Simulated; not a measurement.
# A low-energy model for TcO2 (1T sheet): bands, U and J

Wanted: the parameters of a Hubbard-Kanamori model for TcO2 (1T sheet).

Method: non-magnetic PBEsol, then constrained RPA, plane waves, PAW.

## Step 1: Starting point

The cell holds 3 atoms: 1 Tc and 2 O. Cell: a = 2.758 Å, b = 2.758 Å, c = 28.793 Å, α = 90.0°, β = 90.0°, γ = 120.0°. Vacuum lies along c.

The structure was relaxed with PBEsol. The structure was generated from a model, not taken from a measurement. The runs that relaxed it are not among those shown. The program's search for lower electronic states was switched off, so nothing shows that the state found is the lowest. The default PAW set here is soft_2. Its files were made with PBE. The Coulomb interaction is cut off across the vacuum.

## Step 2: PBEsol bands and orbital weights

This step: DFT, PBEsol, plane waves, PAW.

input.yaml reads:

```yaml
crystal:
  lattice:
    - [1.95047177, -1.95047177, 0.0]
    - [-1.95047177, 0.0, -1.95047177]
    - [16.6235821, 16.6235821, -16.6235821]
  atoms:
    - { symbol: Tc, position: [0.0, 0.0, 0.3211981356] }
    - { symbol: O, position: [0.3333333333, 0.6666666667, 0.3641820676] }
    - { symbol: O, position: [0.6666666667, 0.3333333333, 0.2782142035] }
  periodic: [true, true, false]
kpoints:
  mp_grid: { grid: [12, 12, 1] }
  band_path:
    path:
      - [0.0, 0.0, 0.0]
      - [0.5, 0.0, 0.0]
      - [0.33333333, 0.33333333, 0.0]
      - [0.0, 0.0, 0.0]
    npoints: 10
hamiltonian:
  xc: pbesol
scf:
  occupations: { method: gaussian, width: 0.08 }
  n_extra_bands: 19
  max_iter: 150
  lower_state_search: "off"
output:
  eigenvalues: true
  forces: true
  stress: true
  fatbands: true
  write_density: true
  write_potential: true
  elf: true
  volumetric_format: npy
```

On the command line:

```sh
> dft run input.yaml --threads 4 --pin off --max-ram 14745MiB --backend cpu --events-out ev --progress --plain --runs-dir out
```

Numbers of over 12 decimals in the logs are rounded to 6 here.

What it wrote:

```text
scf.n_extra_bands = 19 over 14 filled bands (N_el = 27.0): the run solves 33 bands
Engine: dft, aarch64-unknown-linux-gnu
Pseudopotentials: kind: paw
Pseudopotential: Tc, paw, valence charge 15, recommended cutoff 500 eV (normal), Tc.paw
Pseudopotential: O, paw, valence charge 6, recommended cutoff 420 eV (normal), O.paw
Functional definition: PBEsol
  exchange = pbesol_x
  correlation = pbesol_c
Crystal: 3 atoms, lattice volume = 189.725 Å³
Basis set: ecut = 500 eV, 4653 PW (Γ), exchange–correlation on 48×48×432 points (8 copies of the dense FFT grid, shifted against one another)
Bands: 33, of which v1, the nominal top of the filled ones, is band 14 counted from 1 (13 counted from 0)
Symmetry: 12 space group operations
Space group: P-3m1 (ITA 164), of the structure as read, at distance tolerance 5.7e-5 Å
k-points: 19 of 144
Non-local potential: Tc, projectors of the file, l = 0: 3, l = 1: 3, l = 2: 2, l = 3: 2
Non-local potential: O, projectors of the file, l = 0: 2, l = 1: 2, l = 2: 1
PAW form: soft (Blöchl's): semilocal exchange-correlation on the pseudo side does not see the compensation charge
PAW frozen core: Tc, regenerated for the run's functional, and the local potential with it (the file was generated under x = pbe(κ = 0.804, μ = 0.219515), c = pbe(β = 0.066725))
PAW frozen core: O, regenerated for the run's functional, and the local potential with it (the file was generated under x = pbe(κ = 0.804, μ = 0.219515), c = pbe(β = 0.066725))
PAW one-centre angular grid: Tc, 590 points (default); XC on 64 Gauss nodes
PAW one-centre angular grid: O, 110 points (default); XC on 64 Gauss nodes
Initial density: superposition of atomic densities (neutral atoms: chi_scale 0, normalization atom)
Initial wavefunctions: pseudopotential atomic-orbital guess
Functional: x = pbesol(κ = 0.804, μ = 0.123457), c = pbesol(β = 0.046)
SCF iter   1: F=—  HF=-6459.687805 eV  |F-HF|=—  |Δ(HF+E_count)|=         —  Δρ=6.65e-2  dr2=9.41e0  ethr=3.10e-3  ⟨swp⟩=11.5  Hψ=5098  notcnv=0  defer=151
preconditioner: auto → LDOS  [insulator: Δε(μ)=0.115 eV  Ē_g=20.223 eV  σ=0.080 eV  W_gap=0.68  n_scr=18 (ndim 8)  ℏωp=11.8 eV  f_vac=0.800  D(μ)=1.03/eV (n_scr^D=8)  ε∞_Penn≈1.3  β→1.0]
SCF iter   2: F=—  HF=-6458.464136 eV  |F-HF|=—  |Δ(HF+E_count)|=    1.22e0  Δρ=4.85e-2  dr2=3.49e0  ethr=3.10e-3  ⟨swp⟩=5.4  Hψ=1752  notcnv=0  defer=237
SCF iter   3: F=—  HF=-6457.900960 eV  |F-HF|=—  |Δ(HF+E_count)|=   5.63e-1  Δρ=7.02e-3  dr2=1.20e-1  ethr=3.10e-3  ⟨swp⟩=4.0  Hψ=1371  notcnv=0  defer=236
SCF iter   4: F=—  HF=-6457.886174 eV  |F-HF|=—  |Δ(HF+E_count)|=   1.48e-2  Δρ=1.10e-3  dr2=1.71e-3  ethr=4.44e-4  ⟨swp⟩=3.3  Hψ=889  notcnv=0  defer=235
SCF iter   5: F=—  HF=-6457.886411 eV  |F-HF|=—  |Δ(HF+E_count)|=   2.38e-4  Δρ=2.82e-4  dr2=1.19e-4  ethr=6.33e-6  ⟨swp⟩=3.9  Hψ=1062  notcnv=0  defer=235
SCF iter   6: F=—  HF=-6457.886480 eV  |F-HF|=—  |Δ(HF+E_count)|=   6.88e-5  Δρ=7.16e-5  dr2=1.07e-5  ethr=4.41e-7  ⟨swp⟩=3.2  Hψ=771  notcnv=0  defer=235
SCF iter   7: F=—  HF=-6457.886584 eV  |F-HF|=—  |Δ(HF+E_count)|=   1.04e-4  Δρ=2.22e-5  dr2=4.43e-7  ethr=3.98e-8  ⟨swp⟩=3.3  Hψ=1071  notcnv=0  defer=235
iter 8 met the thresholds in force, and the SCF goes on: an eigenvalue changes by 18.64 meV, over its tolerance of 10.00 meV (output.eigenvalues, Limitations)
SCF iter   8: F=-6457.886585 eV  HF=-6457.886585 eV  |F-HF|=1.26e-7  |Δ(HF+E_count)|=   4.01e-7  Δρ=2.65e-6  dr2=5.34e-9  ethr=3.70e-10  ⟨swp⟩=37.9  Hψ=9611  notcnv=0
SCF iter   9: F=-6457.886585 eV  HF=-6457.886585 eV  |F-HF|=5.87e-9  |Δ(HF+E_count)|=   1.21e-7  Δρ=4.88e-7  dr2=1.91e-10  ethr=1.98e-11  ⟨swp⟩=19.1  Hψ=5237  notcnv=0
SCF 1 converged in 9 iterations: F = -6457.886585 eV  dr2 = 1.91e-10
  greatest PAW one-centre occupation: 0.990 electrons in one spin orbital (limit 2), on the Tc atom at site 0 (counted from 0), in its partial waves of l = 0
NSCF: frozen V_eff on 31 k-points
SCF converged after 9 iterations
an eigenvalue changed by more than its tolerance at an iteration that met the thresholds in force, so the SCF went on 1 time: the last check found none over its tolerance
Free energy (F): -6457.886585 eV
Harris-Foulkes:  -6457.886585 eV  (|F-HF|=5.87e-9)
Internal energy: -6457.879402 eV  (E = F + TS)
E sigma→0 (E₀):  -6457.882994 eV
Entropy (-TS):   -0.007183 eV (-2.394 meV/atom)
Fermi energy:    -7.068039 eV
--- Per-component energies (eV) ---
  E_band       = -711.014749
  E_kinetic    = 967.909071
  E_local      = -63173.628860  (includes V_loc(G=0)·N_el)
  E_nonlocal   = 385.960445
  E_hartree    = 30889.642832
  E_xc         = -381.652326
  E_vxc        = -478.420178  (∫ρ·V_xc dr)
  E_paw        = -3523.250778  (= ΣΔE_a)
  E_vpaw       = -192.124089  (= ΣTr[D̂ρ^β])
  E_aug_tail   = 0.001992  (compensation charges beyond the density's cutoff)
  E_ewald      = 28376.840800
  E_core_change = 0.297420  (= ΣΔE_core)
  E_smearing   = -0.007183  (= −TS)
  E_closure    = -0.000000  (closes the sum)
  Σ components = -6457.886585   (vs F -6457.886585, Δ=0.00e0)
--- Forces (eV/Å), atoms counted from 1 ---
  atom   1  Tc     0.00000000     0.00000000     0.00000000
  atom   2  O     -0.01757339    -0.01757339     0.01757339
  atom   3  O      0.01757339     0.01757339    -0.01757339
  max |Σ_I F_I| component: 1.39e-17 eV/Å
--- 2D stress c σ (N/m, compression-positive) ---
        0.059858      -0.029929       0.029929
       -0.029929       0.059858       0.029929
        0.029929       0.029929       0.059858
  P = ½ c Tr σ = 0.0898 N/m
--- Band table (eV; the first three rows and the last of 19) ---
  k-point 0: bands = [... 10 lower, -9.3987, -9.3987, -8.4583, -8.4583, -7.3628, -3.8010, -3.8010, -1.4158 (-1.4158°), ... 15 higher]
  k-point 1: bands = [... 10 lower, -10.0929, -9.7917, -8.2833, -8.0541, -7.2907, -3.9745, -3.7706, -1.0841 (-1.0841°), ... 15 higher]
  k-point 2: bands = [... 10 lower, -10.3052, -10.0017, -8.3532, -7.4659, -7.0271, -4.2190, -3.6660, -0.2601 (-0.2602°), ... 15 higher]
  k-point 18: bands = [... 10 lower, -12.0059, -10.8862, -6.7976, -6.7976, -6.7872, -3.0070, -3.0070, 6.2426, ... 15 higher]
  ° read free of the cell's end (the report's vacuum.weakly_bound_levels)
```

Run time: 7 s. Hardware: 4 threads of Arm Neoverse V2, shared host; peak memory 0.61 GiB.

In the SCF lines HF is the Harris–Foulkes energy and dr2 the Hartree energy of the density residual, in eV; the loop may stop once dr2 is under the threshold and the program's other checks hold. Hψ counts applications of the Hamiltonian.

The electronic bands at the labelled points (eV, zero at the Fermi level):

```csv
point,band 10,band 11,band 12,band 13,band 14,band 15,band 16,band 17
Γ,-3.55,-2.33,-2.33,-1.39,-1.39,-0.29,3.27,3.27
halfway,-5.54,-3.46,-2.92,-1.58,0.11,0.44,2.99,3.59
M,-5.16,-3.37,-2.98,-2.26,1.04,1.78,4.04,4.37
halfway,-4.71,-4.42,-3.54,-1.15,0.74,1.31,3.82,4.37
K,-4.94,-4.94,-3.82,0.27,0.27,0.28,4.06,4.06
halfway,-4.74,-4.64,-2.88,-0.85,-0.59,1.04,3.29,3.47
Γ,-3.55,-2.33,-2.33,-1.39,-1.39,-0.29,3.27,3.27
```

Of the projections kept (Tc 4d, O 2p), the largest for each band there; the rest of the weight can lie on other orbitals:

```csv
point,band 10,band 11,band 12,band 13,band 14,band 15,band 16,band 17
Γ,O 2p 0.97,O 2p 0.99,O 2p 0.99,Tc 4d 0.93,Tc 4d 0.93,Tc 4d 0.49,Tc 4d 0.51,Tc 4d 0.51
M,O 2p 0.95,O 2p 0.95,O 2p 0.98,Tc 4d 0.61,Tc 4d 0.99,Tc 4d 0.77,Tc 4d 0.56,Tc 4d 0.54
K,O 2p 0.59,O 2p 0.59,O 2p 0.97,Tc 4d 0.59,Tc 4d 0.59,Tc 4d 0.84,Tc 4d 0.57,Tc 4d 0.57
Γ,O 2p 0.97,O 2p 0.99,O 2p 0.99,Tc 4d 0.93,Tc 4d 0.93,Tc 4d 0.49,Tc 4d 0.51,Tc 4d 0.51
```

Electrostatic potential energy in the ca plane at fractional y = 0.333, with atoms of O within 0.2 Å of it. With pseudopotentials it is smooth inside the atoms' cores, unlike the true potential.

Ten even steps from '0' (-33 eV) to '9' (0 eV), each cell a mean:
```
99999999999999999996346556789999999999999999
99999999999999999981004667889999999999999999
99999999999999999970003777899999999999999999
99999999999999999982005667889999999999999999
99999999999999999998555446789999999999999999
99999999999999999999874114678999999999999999
99999999999999999999873002678999999999999999
99999999999999999999874114678999999999999999
```
Columns run along c (16.0 Å, from fractional 0.02 to 0.58 of the cell; values clipped at the 3rd and 97th percentile), rows up along a (2.8 Å). Atoms in or near the plane, at fractional coordinates: O at (0.28, 0.67).

Valence density in the ca plane at fractional y = 0.333, with atoms of O within 0.2 Å of it. It is the smooth field of the valence electrons, not physical close to the nuclei.

Ten steps, logarithmic in the rise over the least value, from '0' (0.0 e/Å³) to '9' (6.8 e/Å³), each cell a mean:
```
00000000000000000135665444332100000000000000
00000000000000000258986433221000000000000000
00000000000000000258996432211000000000000000
00000000000000000147886433221000000000000000
00000000000000000124555544432100000000000000
00000000000000000012345665554210000000000000
00000000000000000001235665554210000000000000
00000000000000000012345665443200000000000000
```
Columns run along c (16.0 Å, from fractional 0.02 to 0.58 of the cell), rows up along a (2.8 Å). Atoms in or near the plane, at fractional coordinates: O at (0.28, 0.67).

## Step 3: Constrained RPA: Tc t2g, bands v2 to c1, 6×6×1 mesh, medium accuracy

Constrained RPA screens the interaction with every transition except those inside the target bands, which a later many-body model would treat itself.

This step: constrained RPA on PBEsol, plane waves, PAW.

input.yaml, the sections that differ from step 2:

```yaml
kpoints:
  mp_grid: { grid: [12, 12, 1] }
output:
  crpa:
    kmesh: [6, 6, 1]
    target_bands: [v2, c1]
    projections: [{ species: Tc, l: d, shell: 4, orbitals: [dxz, dyz, dxy] }]
  local_orbitals:
    kmesh: [12, 12, 1]
    orbitals: [{ species: Tc, l: d, shell: 4, orbitals: [dxz, dyz, dxy] }]
    window: { bands: [v2, c1] }
    seedname: lo
# crystal, hamiltonian, scf: as in step 2
```

What it wrote:

```text
[...]
Crystal: 3 atoms, lattice volume = 189.725 Å³
Basis set: ecut = 500 eV, 4653 PW (Γ)
Bands: 33, of which v1, the nominal top of the filled ones, is band 14 counted from 1 (13 counted from 0)
Symmetry: 12 space group operations
[...]
k-points: 19 of 144
[...]
SCF iter   1: F=—  HF=-6459.687937 eV  |F-HF|=—  |Δ(HF+E_count)|=         —  Δρ=6.65e-2  dr2=9.41e0  ethr=3.10e-3  ⟨swp⟩=11.4  Hψ=5097  notcnv=0  defer=150
[...]
SCF iter   8: F=-6457.886614 eV  HF=-6457.886613 eV  |F-HF|=5.93e-8  |Δ(HF+E_count)|=   3.70e-7  Δρ=2.57e-6  dr2=5.23e-9  ethr=3.70e-10  ⟨swp⟩=24.6  Hψ=6815  notcnv=0
SCF 1 converged in 8 iterations: F = -6457.886614 eV  dr2 = 5.23e-9
[...]
NSCF: frozen V_eff on 22 k-points
[...]
cRPA screening: q 1/36
cRPA screening: q 2/36
cRPA screening: q 8/36 (q-point 3)
cRPA screening: q 14/36 (q-point 4)
cRPA screening: q 17/36 (q-point 8)
cRPA screening: q 23/36 (q-point 9)
cRPA screening: q 35/36 (q-point 15)
SCF converged after 8 iterations
Free energy (F): -6457.886614 eV
[...]
Internal energy: -6457.879431 eV  (E = F + TS)
E sigma→0 (E₀):  -6457.883022 eV
Entropy (-TS):   -0.007183 eV (-2.394 meV/atom)
Fermi energy:    -7.067810 eV
[...]
--- Band table (eV; the first three rows and the last of 19) ---
  k-point 0: bands = [... 10 lower, -9.3984, -9.3984, -8.4581, -8.4581, -7.3626, -3.8007, -3.8007, -1.4152, ... 15 higher]
  k-point 1: bands = [... 10 lower, -10.0927, -9.7915, -8.2830, -8.0539, -7.2905, -3.9743, -3.7703, -1.0835, ... 15 higher]
  k-point 2: bands = [... 10 lower, -10.3050, -10.0014, -8.3530, -7.4657, -7.0269, -4.2188, -3.6658, -0.2597, ... 15 higher]
  k-point 18: bands = [... 10 lower, -12.0057, -10.8859, -6.7974, -6.7974, -6.7870, -3.0068, -3.0068, 6.2430, ... 15 higher]
  the weakly bound empty levels are not read free of the cell's end (no_gap_told)
--- cRPA (band scheme, projected local orbitals): target bands 13..15 (1-based), 3 Wannier function(s), 6×6×1 mesh, 30 bands' worth read of 35 solved, ecut_chi 136.0 eV, v(q+G=0) probe_charge, pair densities all_electron ---
  χ-basis size per q: N_G = 662..709
  window electrons = 3.0000, filled by tetrahedron_uncorrected; constrained ε̄⁻¹(q = 0, 0) head = 0.652861; min gauge Gram eig = 0.4342
  Kanamori averages over each shell's own Wannier functions (sites counted from 0, functions from 1):
    Site 0, 4D, 3 of 5 d orbitals (Wannier functions 1, 2, 3; wannier90's mr 2, 3, 5):
      screened: U = 3.3243 eV, U' = 2.7653 eV, J = 0.2480 eV
      screened, to within: U = 9.1e-3 eV, U' = 9.1e-3 eV, J = 5.4e-4 eV
      bare: V = 11.2159 eV, V' = 10.2940 eV, J = 0.3534 eV
  Hermiticity witness max|P − P†| over intra, direct and exchange elements: 4.44e-15 eV (screened), 5.16e-17 eV (bare)
  Reality witness max|Im| over intra, direct and exchange elements: 6.31e-17 eV (screened), 6.42e-17 eV (bare)
```

It took 50 s on 4 threads; peak memory 1.5 GiB; 3.1 min of CPU time.

Numbers from this step:

* U: 3.324 eV
* U prime (inter-orbital): 2.765 eV
* J: 0.2480 eV
* bare V: 11.22 eV
* bare J: 0.3534 eV
* stated bound on U: 0.009035 eV
* U over bare V: 0.2964
* electrons in the window: 3.000
* head of the constrained inverse dielectric matrix: 0.6529
* least eigenvalue of the projection's overlap: 0.4342
* target functions: 3
* bands in the sums: 30
* r.m.s. miss of the model bands: 0.006260 eV
* width of the target bands: 4.047 eV
* weight of the projected orbitals in the window: 0.6798

On the Tc t2g shell, screening brings the on-site interaction from 11.2 eV down to U = 3.32 eV.

Kanamori averages over each shell's functions. Crpa shells, by row:

```csv
site,element,shell,orbitals,U (eV),U' (eV),J (eV),bare V (eV),bare V' (eV),bare J (eV),bound on U (eV)
1,Tc,4D,3,3.324,2.765,0.248,11.22,10.29,0.3534,0.009035
```

Density-density elements U_iijj, eV. U matrix, by row:

```csv
orbital,Tc1 dxz,Tc1 dyz,Tc1 dxy
Tc1 dxz,3.324,2.765,2.765
Tc1 dyz,2.765,3.324,2.765
Tc1 dxy,2.765,2.765,3.324
```

Exchange elements U_ijji, eV. J matrix, by row:

```csv
orbital,Tc1 dxz,Tc1 dyz,Tc1 dxy
Tc1 dxz,-,0.248,0.248
Tc1 dyz,0.248,-,0.248
Tc1 dxy,0.248,0.248,-
```

Projected local orbitals of the target window. The electronic bands at the labelled points (eV, zero at the Fermi level; # counts the bands kept):

```csv
point,#1,#2,#3
Γ,-1.39,-1.39,-0.29
halfway,-1.58,0.11,0.44
M,-2.26,1.04,1.78
halfway,-1.15,0.74,1.31
K,0.27,0.27,0.28
halfway,-0.85,-0.59,1.04
Γ,-1.39,-1.39,-0.29
```

The same for Kohn-Sham, solved directly:

```csv
point,#1,#2,#3
Γ,-1.39,-1.39,-0.29
M,-2.26,1.04,1.78
K,0.27,0.27,0.28
Γ,-1.39,-1.39,-0.29
```

The first set of electronic bands as a text plot (rows in eV):

```
    1.7 |                 ******
    1.5 |                       ***            ***
    1.4 |               **         *         **   **
    1.2 |                           *
    1.0 |             **  ******                    **
    0.9 |               **      ***  *     **
    0.7 |           ****           ** **
    0.5 |         **                 ****             ***
    0.3 |           **                  ***
    0.2 |       ****                                     **
    0.0 |     **                        *  **
   -0.2 |   **  **                         ****            **
   -0.3 |***                          **     *****           ****
   -0.5 |     **                                  **
   -0.7 |                            *         ***  *****
   -0.8 |   **                      *             *********
   -1.0 |                                                  **
   -1.2 | ******                   *                         ***
   -1.3 |***    **                *                          ****
   -1.5 |         **
   -1.7 |                       **
   -1.8 |           ****
   -2.0 |               **     *
   -2.2 |                 *****
         Γ                   M           K                      Γ
```

Onsite levels, by row:

```csv
orbital,level less Fermi level (eV)
Tc1 dxz,-0.0423
Tc1 dyz,-0.0423
Tc1 dxy,-0.0423
```

Largest distinct elements between sites. Hoppings, by row:

```csv
from,to,cell,distance (Å),t (eV)
Tc1 dyz,Tc1 dyz,1 1 0,2.758,-0.6985
Tc1 dxy,Tc1 dxy,-1 -1 0,2.758,0.1511
Tc1 dxz,Tc1 dxy,-1 -1 0,2.758,-0.1067
Tc1 dxz,Tc1 dxz,0 -3 0,8.275,-0.0463
Tc1 dxy,Tc1 dyz,0 2 0,5.517,0.0239
Tc1 dxz,Tc1 dyz,-1 2 0,7.298,0.021
Tc1 dyz,Tc1 dyz,1 -1 0,4.778,0.0136
Tc1 dyz,Tc1 dyz,-4 -4 0,11.03,-0.0118
Tc1 dxy,Tc1 dyz,-1 -1 0,2.758,0.0108
Tc1 dxz,Tc1 dxz,-1 2 0,7.298,0.0094
Tc1 dxz,Tc1 dxz,0 -5 0,13.79,-0.0089
Tc1 dxy,Tc1 dxy,-1 1 0,4.778,-0.0089
```

(Continued in part 2 of 3.)

[Paths, hosts, dates, memory and timing lines, banners, echoed tables and standing remarks are left out of the program output.]

[Logs are printed without paths, hosts, clocks, repeated set-up lines and the standing remarks that a program may print on its own settings, such as how far it seeks lower states.]

[Runs of the session that timed out or met a known fault of the program may be left out.]

[Hosts, paths, dates, database ids (printed as entryN), source tags and the programs' standing remarks are cut or masked in the printed files.]
